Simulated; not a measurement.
Records of electronic-structure calculations.

**OsRh, from a guessed structure to a relaxed one**

It takes space group Pm-3m (No. 221, cubic). Conventional cell: a = 3.076 Å, b = 3.076 Å, c = 3.076 Å, α = 90.00°, β = 90.00°, γ = 90.00°. Nearest to Os lie 8 Rh at 2.66 Å. Nearest to Rh lie 8 Os at 2.66 Å. Farther neighbours are not listed.

```xyz
2
Lattice="3.0757 0.0000 0.0000 0.0000 3.0757 0.0000 0.0000 0.0000 3.0757" Properties=species:S:1:pos:R:3 pbc="T T T"
Os    0.0000    0.0000    0.0000
Rh    1.5379    1.5379    1.5379
```

```yaml
method: DFT, PBE, plane-wave PAW, files of the set soft_1, scalar-relativistic, no spin, cell and ions relaxed at zero pressure; PAW set soft_1
program: unnamed code
settings: cutoff 420 eV, 9×9×9 k-mesh, Fermi-Dirac occupations, smearing width 0.05 eV, PAW set soft 1
cost: 1 run, 5.1 s in all on 4 threads of Arm Neoverse V1, shared host (the runs of this entry)
notes: Spin-orbit coupling is left out, which can matter for elements this heavy. The runs have no spin, and magnetism wasn’t tested.
space_group_relaxed: Pm-3m
conventional_cell: a = 3.076, b = 3.076, c = 3.076 Å; α = 90.0°, β = 90.0°, γ = 90.0°
volume_per_atom: 14.55 Å³ (guess 12.32)
```

OsRh relaxes to Pm-3m with a = 3.076, b = 3.076 and c = 3.076 Å. The guessed volume was 15 % too small.

[Logs are printed without paths, hosts, clocks, repeated set-up lines and the standing remarks that a program may print on its own settings, such as how far it seeks lower states.]

[Hosts, paths, dates, database ids (printed as entryN), source tags and the programs' standing remarks are cut or masked in the printed files.]
